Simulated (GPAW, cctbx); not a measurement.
# Reading charge transfer from structure factors

Ni2Bi, P-3m1 (no. 164), a = 4.0858 Å, b = 4.0858 Å, c = 3.4866 Å, α = 90.00°, β = 90.00°, γ = 120.00°.

```
atom  mult.    x    y       z
 Bi1      1    0    0       0
 Ni1      2  2/3  1/3  0.4937
```

The start was made by putting kin elements into a known structure type; the compound need not exist, or be stable, in this form.

Absolute values of the static structure factors of the conventional cell from DFT (PBE, GPAW) against free spherical atoms, in electrons:

```csv
hkl,d (Å),free atoms,crystal
100,3.538,50.76,50.47
001,3.487,26.49,25.98
101,2.483,93.59,93.71
1 0 -1,2.483,90.56,90.66
110,2.043,107.52,107.63
200,1.769,44.54,44.52
111,1.763,25.40,25.33
002,1.743,101.31,101.31
201,1.578,77.97,78.00
2 0 -1,1.578,80.45,80.49
```

**Question.** Which way does charge move, and which reflections show it best?

Project each element's phase sum on the total phase. |F| rises if density moves to atoms that scatter in phase and falls if it moves to atoms that scatter against it; the rule is for low angles, since changes of shape take over beyond. Where all elements are in phase the terms compete, and the compactness of the donor's and the acceptor's density matters too.

| hkl | Bi in phase | Ni in phase | change (e) | (%) |
| --- | --- | --- | --- | --- |
| 100 | +1.0 | -1.0 | -0.28 | -0.6 |
| 001 | +1.0 | -2.0 | -0.51 | -1.9 |
| 101 | +1.0 | +1.1 | +0.12 | +0.1 |
| 1 0 -1 | +1.0 | +0.9 | +0.10 | +0.1 |
| 110 | +1.0 | +2.0 | +0.11 | +0.1 |
| 200 | +1.0 | -1.0 | -0.01 | 0.0 |
| 111 | +1.0 | -2.0 | -0.07 | -0.3 |
| 002 | +1.0 | +2.0 | 0.00 | 0.0 |

Low-angle reflections that set elements apart and change by more than 0.05 e: 100, 001 and 111 (200 hardly moves and tells little). The signs fit a gain of density on Ni and a loss on Bi. The best witness is 001, -1.9 %, where Ni enters with -2.0. The real-space density agrees: Voronoi charges Bi +0.34, Ni -0.17 e. The shortest bond, Ni–Ni, has Δρ = +0.06 e/Å³ at its midpoint. Limits: a ferromagnetic start is the only order tried, and the real ground state may be antiferromagnetic or insulating.

Run times and hardware (Ni2Bi), on shared hosts:

| program | run | level | atoms | k-mesh | cutoff | hardware | wall time |
| --- | --- | --- | --- | --- | --- | --- | --- |
| GPAW | relaxation | PBE, spin-polarised | 3 | 6×5×5 | 570 eV | 4 MPI ranks of Intel Xeon Platinum 8488C (Sapphire Rapids) | 94 s |
| GPAW | SCF and density | PBE, spin-polarised | 3 | 7×7×7 | 450 eV | 4 MPI ranks of Intel Xeon Platinum 8488C (Sapphire Rapids) | 24 s |
| cctbx | structure factors | – | – | – | – | 1 thread of Intel Xeon Platinum 8488C (Sapphire Rapids) | 0.22 s |

Each time is that of one step. Some steps read the files of earlier runs, which need not all be listed here.

[Outputs are excerpts: Python notices, other lines and further rows are left out; steps that failed or that the build refused (PBEsol, TPSS) are not shown.]

[Logs are printed without paths, hosts, clocks, repeated set-up lines and the standing remarks that a program may print on its own settings, such as how far it seeks lower states.]
